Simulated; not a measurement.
Entries from a set of simulations; values are calculated unless marked as measured.

## Electron–phonon scattering in Pb(111) film of 4 layers

The cell holds 4 atoms: 4 Pb. Its edges and angles: a = 3.515 Å, b = 3.515 Å, c = 40.947 Å, α = 90.0°, β = 90.0°, γ = 120.0°. It derives from Pb. Vacuum lies along c.

```
Pb
1.0
     3.51461    0.00000    0.00000
    -1.75730    3.04374    0.00000
     0.00000    0.00000   40.94730
Pb
4
Direct
  0.00000 0.00000 0.13391
  0.33333 0.66667 0.20175
  0.66667 0.33333 0.27627
  0.00000 0.00000 0.34411
```

- method: DFT PBE, scalar-relativistic, plane waves, PAW; PAW set soft_1
- program: unnamed code
- settings of one run: cutoff 420 eV, 9×9×1 k-mesh, Methfessel-Paxton occupations, smearing width 0.2 eV, 18×18×1 scattering mesh, 3×3×1 q-mesh, PAW set soft 1
- cost: 7 runs, 32 min in all on 4 threads of Arm Neoverse V1, shared host (the runs of this entry)
- notes: Values taken over the cell’s volume include its vacuum. The program’s warnings: symmetry narrowed by fft grid. The resistivity is not converged: the component that moves most changes by 22 % between the two finest meshes at 300 K. No spin–orbit coupling, which matters for Pb. Rows over the melting point describe no crystal. The structure is a hand-built model. In the run quoted no mode is imaginary at the wavevectors of the 3×3×1 mesh; wavevectors off that mesh are interpolated. Only scattering by harmonic phonons counts; impurities, grain boundaries and thermal expansion are left out. The structure was built by hand as an ordered model, and its stability against other phases was not tested.
- run: PBE, q 3×3×1, k 9×9×1, scattering 18×18×1
- coupling constant λ: 1.04
- log mean phonon energy ħω_log: 4.75 meV
- states at the Fermi level: 0.948 states/eV/spin/cell
- sheet resistance at 300 K: 141 Ω per square
- change between its two finest scattering meshes: λ 3 %, resistivity at 300 K 22 %
- time of that run: 13 min

On the last rung that gave a resistivity at the base settings (q 3×3×1, k 9×9×1, scattering 18×18×1), Pb(111) film of 4 layers has λ = 1.0 and a phonon-limited sheet resistance of 141 Ω per square at 300 K.

[Logs are printed without paths, hosts, clocks, repeated set-up lines and the standing remarks that a program may print on its own settings, such as how far it seeks lower states.]

[Hosts, paths, dates, database ids (printed as entryN), source tags and the programs' standing remarks are cut or masked in the printed files.]
